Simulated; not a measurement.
# Linear against cross conjugation between Au (111), pyramid

Pairs of molecules of like size differ in where the contacts sit on the π system, or in a carbonyl that crosses it. How much conductance does the cross-conjugated partner lose?

Set-up. Plane waves with PAW datasets, PBE, no spin-orbit coupling. The bridge and the tips are relaxed, the rest of the electrodes held; T(E) comes from matching to semi-infinite leads, and G is the program's own average at 300 K. Faces are 3×3 cells. The error column is the largest term of the program's estimate.

The runs side by side:

| pair | G, linear (G₀) | G, cross (G₀) | ratio | error terms (%) |
| --- | --- | --- | --- | --- |
| benzene, para against meta; thiolate ends | 0.28 | 0.019 | 15 | 331/314 |
| diethynylbenzene, para against meta; thiolate ends | 0.31 | 0.0072 | 44 | 19/36 |
| anthracene against anthraquinone; thiolate ends | 0.18 | 0.0047 | 38 | 56/148 |

**Reading.** The linearly conjugated partner conducts better in 3 of 3 pairs, by a factor of 15 (benzene, para against meta; thiolate ends) to 44 (diethynylbenzene, para against meta; thiolate ends). Hückel theory expects paths through filled and empty levels to cancel for the second member of each pair. A ratio at the Fermi level doesn't prove that: it also holds the places of the two molecules' nearest resonances and the torsion of the Au–S bonds against the rings, which differs between partners, as does the strain with which a bent molecule fits the gap.

**Limits.** One built geometry a row, whose anchor torsions and contact lengths can move G severalfold; rows with an error term over 50 % are rough, and junctions over 400 %, saturated chains with a gauche kink, phenylene ethynylenes twisted by over 30°, acetylide ends, chain electrodes and runs without the program's own G are left out. Semilocal functionals put frontier levels too near the Fermi level, so values are too high as a rule, most of all where a resonance reaches the Fermi level. Runs on some systems are kept out of this data set and are not in the table, so it may lack members of the series.

Wall times in the study that this comes from, which may hold more runs than are used here (SCF, transmission and DOS, PBE, k-mesh 4×4×1, cutoff 420 eV), all on 1 × NVIDIA GB200 with 16 threads of Arm Neoverse V2, shared host:

| formula | atoms | runs | wall time |
| --- | --- | --- | --- |
| H4Au89C6S2 | 101 | 2 | 8.6 to 8.9 min each |
| H4Au89C10S2 | 105 | 2 | 9 to 9.1 min each |
| H8Au89C14S2 | 113 | 1 | 9.2 min |
| H6Au89C14S2O2 | 113 | 1 | 9.2 min |
